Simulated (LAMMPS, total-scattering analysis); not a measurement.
# Cell volume and mixing energy of a random fcc Cu–Au alloy

Where gold meets copper in a plated contact or a brazed joint, heat lets the two metals diffuse into each other. Whether they then stay mixed, and how much room the mixture takes, can be estimated from the volumes and energies of the pure metals and of one random alloy. The first attempt at the mixing energy below contains an error, which a limiting case exposes and which is then corrected.

## Size and energy of a random mixture

Copper and gold share the sites of one fcc lattice, with $x$ the fraction of gold. Vegard's rule assumes that the lattice constant is linear in $x$. The cube root $l$ of the volume an atom is proportional to the lattice constant, so

$$V_{Veg}=\left[(1-x)\,l_A+x\,l_B\right]^3 .$$

The enthalpy of mixing is the energy of the alloy less the weighted energies of the pure metals at the same temperature. Classical kinetic energies are then equal and cancel, and at ordinary pressure the $pV$ term is negligible, so mean potential energies suffice.

The regular solution adds two approximations: the enthalpy has the form $\Delta H=\Omega x(1-x)$ with constant $\Omega$, and the atoms are placed at random, which gives the ideal entropy. Per site,

$$\Delta G=\Omega x(1-x)+k_BT\left[x\ln x+(1-x)\ln(1-x)\right].$$

Setting $\partial^2\Delta G/\partial x^2=0$ gives the spinodal, $k_BT=2\Omega x(1-x)$. Its top, where the miscibility gap closes, lies at $x=1/2$ and $T_c=\Omega/2k_B$. A gap therefore requires a positive $\Omega$.

| quantity | symbol | value | unit | origin |
| --- | --- | --- | --- | --- |
| fraction of Au on the mixed sites | $x$ | 0.446 | – | from the composition of the cell |
| atoms a mixed site | $m$ | 1 | – | from the formula |
| volume an atom of Cu at 300 K | $V_A$ | 11.986 | Å³ | computed [1] |
| mean potential energy an atom of Cu at 300 K | $U_A$ | −3.4998 | eV | computed [1] |
| volume an atom of Au at 300 K | $V_B$ | 17.170 | Å³ | computed [1] |
| mean potential energy an atom of Au at 300 K | $U_B$ | −3.8897 | eV | computed [1] |
| mean potential energy an atom of the alloy at 300 K | $U$ | −3.7090 | eV | computed [1] |
| growth or anneal temperature | $T$ | 600 | K | chosen condition |

[1] Computed: LAMMPS, classical molecular dynamics, EAM universal-3 functions (Foiles and co-workers, 1986).

Constants: $k_B$ = 8.6173×10⁻⁵ eV/K.

The volumes and energies come from classical molecular dynamics with a fitted embedded-atom potential, not from an electronic-structure method.

## The cell by Vegard's rule

The length scales of copper and gold are

$$l_A=V_A^{1/3}=(11.986\ \text{Å}^3)^{1/3}=2.2885\ \text{Å},$$

$$l_B=V_B^{1/3}=(17.170\ \text{Å}^3)^{1/3}=2.5798\ \text{Å}.$$

Their mismatch, relative to the mean, is

$$\frac{\Delta a}{a}=\frac{2.5798-2.2885}{(2.2885+2.5798)/2}=12.0\,\%.$$

Vegard's rule then gives

$$V_{Veg}=(0.554\times2.2885\ \text{Å}+0.446\times2.5798\ \text{Å})^3=14.145\ \text{Å}^3 .$$

## A first value for the mixing energy

Weighting the energies of the pure metals by composition gives, with 1000 meV to the eV and one atom a site ($m=1$),

$$\Delta H=m\,[U-xU_A-(1-x)U_B],$$

$$\Delta H=1000\times\left[-3.7090-0.446\times(-3.4998)-0.554\times(-3.8897)\right]=6.80\ \text{meV}.$$

The value is small and positive. It would imply a miscibility gap at low temperature, and a mismatch as large as this one seems to offer a ready explanation.

## The limit of pure copper

At $x=0$ the alloy is pure copper, $U=U_A$, and the enthalpy of mixing must vanish. The expression just used gives instead

$$U_A-U_B=-3.4998+3.8897=0.3899\ \text{eV},$$

the whole difference between the energies of the two metals.

The weights are the wrong way round. The fraction $x$ counts gold, which is end member B, so $x$ belongs with $U_B$ and $1-x$ with $U_A$. The exchange adds a false term $(1-2x)(U_A-U_B)$. Near equal composition the first factor is only about a tenth, which is why the wrong result had a believable size. It was still enough to reverse the sign.

## The corrected energies

With the proper weights,

$$\Delta H=m\,[U-(1-x)U_A-xU_B],$$

$$\Delta H=1000\times\left[-3.7090-0.554\times(-3.4998)-0.446\times(-3.8897)\right]=-35.3\ \text{meV}.$$

This expression vanishes for both pure metals. The interaction parameter is

$$\Omega=\frac{\Delta H}{x(1-x)}=\frac{-35.3\ \text{meV}}{0.446\times0.554}=-143\ \text{meV}.$$

The energies carry noise of about 1 meV an atom, which becomes about 4 meV in $\Omega$, so the sign is secure within this potential.

For an anneal at 600 K, taking the enthalpy found at 300 K as unchanged,

$$\Delta G=\Delta H+k_BT\left[x\ln x+(1-x)\ln(1-x)\right],$$

$$\Delta G=-35.3+1000\times8.6173\times10^{-5}\times600\times(-0.6873)=-70.8\ \text{meV}.$$

Enthalpy and entropy contribute almost equally, and both favour mixing.

| step | symbol | value | unit |
| --- | --- | --- | --- |
| length scale of end member A | $l_A$ | 2.2885 | Å |
| length scale of end member B | $l_B$ | 2.5798 | Å |
| lattice mismatch | $\Delta a/a$ | 12.0 | % |
| volume an atom by Vegard's rule | $V_{Veg}$ | 14.145 | Å³ |
| enthalpy of mixing a mixed site | $\Delta H$ | −35.3 | meV |
| interaction parameter | $\Omega$ | −143 | meV |
| free energy of mixing a site at T | $\Delta G$ | −70.8 | meV |

| quantity | model | reference value | unit | model less reference |
| --- | --- | --- | --- | --- |
| volume an atom | 14.145 | 14.457 (a) | Å³ | −0.31 (−2.2 %) |

(a) Full calculation, as in [1].

## Why the alloy is larger than Vegard's rule

The reference volume comes from a simulation of the alloy with the same potential, so the comparison tests Vegard's rule and not the potential. The rule is 2.2 % low in volume, or about 0.7 % in lattice constant.

Part of the miss depends on what is averaged. The mean of two cubes exceeds the cube of the mean, by a relative amount of about $3x(1-x)(\Delta a/a)^2$, here roughly 1 %. Averaging volumes instead of lengths would thus remove about half the miss. For the rest, there is an argument that gives the sign but not the size: metals stiffen when compressed and soften when stretched, so the squeezed gold pushes outward harder than the stretched copper pulls inward.

## No gap, and no explanation by strain

With $\Omega$ negative, $T_c=\Omega/2k_B$ is not a physical temperature. The curvature of $\Delta G$ is positive at every composition and temperature, and there is no miscibility gap of the regular-solution kind to close.

Strain cannot account for this. Changing a volume $V$ by $\Delta V$ costs $\tfrac12BV(\Delta V/V)^2$, where $B$ is the bulk modulus, and the relative change of volume is three times that of length. Forcing both metals to the common mean size therefore costs, on average over the atoms,

$$E_{strain}=\frac92\,BV\left(\frac{\Delta a}{a}\right)^2x(1-x).$$

This is an upper bound, since neighbours can relax, but relaxation only reduces a positive cost and cannot make it negative. The preference for unlike neighbours must outweigh the strain, so the chemical part of $\Omega$ is more negative than the total of −143 meV.

That preference is not an independent prediction: the potential was fitted, among other properties, to heats of solution in dilute alloys. One composition also cannot show whether $\Omega$ differs between the copper-rich and gold-rich sides.

The more serious limit is the assumption of randomness. A negative $\Omega$ signals a tendency to order, and real copper–gold near this composition is ordered in equilibrium at 600 K. The negative $\Delta G$ shows that the random alloy is favoured over separate metals, not over ordered ones.

The next calculation should be a Monte Carlo simulation at 600 K with the same potential, exchanging copper and gold atoms while the cell relaxes. Unlike neighbours would become more frequent, making $\Delta H$ more negative and the configurational entropy smaller than ideal. The net $\Delta G$ would become more negative, because equilibrium minimises the free energy and the random arrangement is only one of the states open to it.

Measured cost of this study's runs, whether or not they are used above (LAMMPS, 500 atoms), on shared hosts:

| run | formula | hardware | wall time |
| --- | --- | --- | --- |
| dynamics of 29500 steps in all | Cu277Au223 | 1 thread of Arm Neoverse V1 | 21 s |
| dynamics of 29015 steps in all | Cu | 1 thread of Intel Xeon 6975P-C (Granite Rapids) | 18 s |
| dynamics of 29001 steps in all | Au | 1 thread of Arm Neoverse V2 | 13 s |
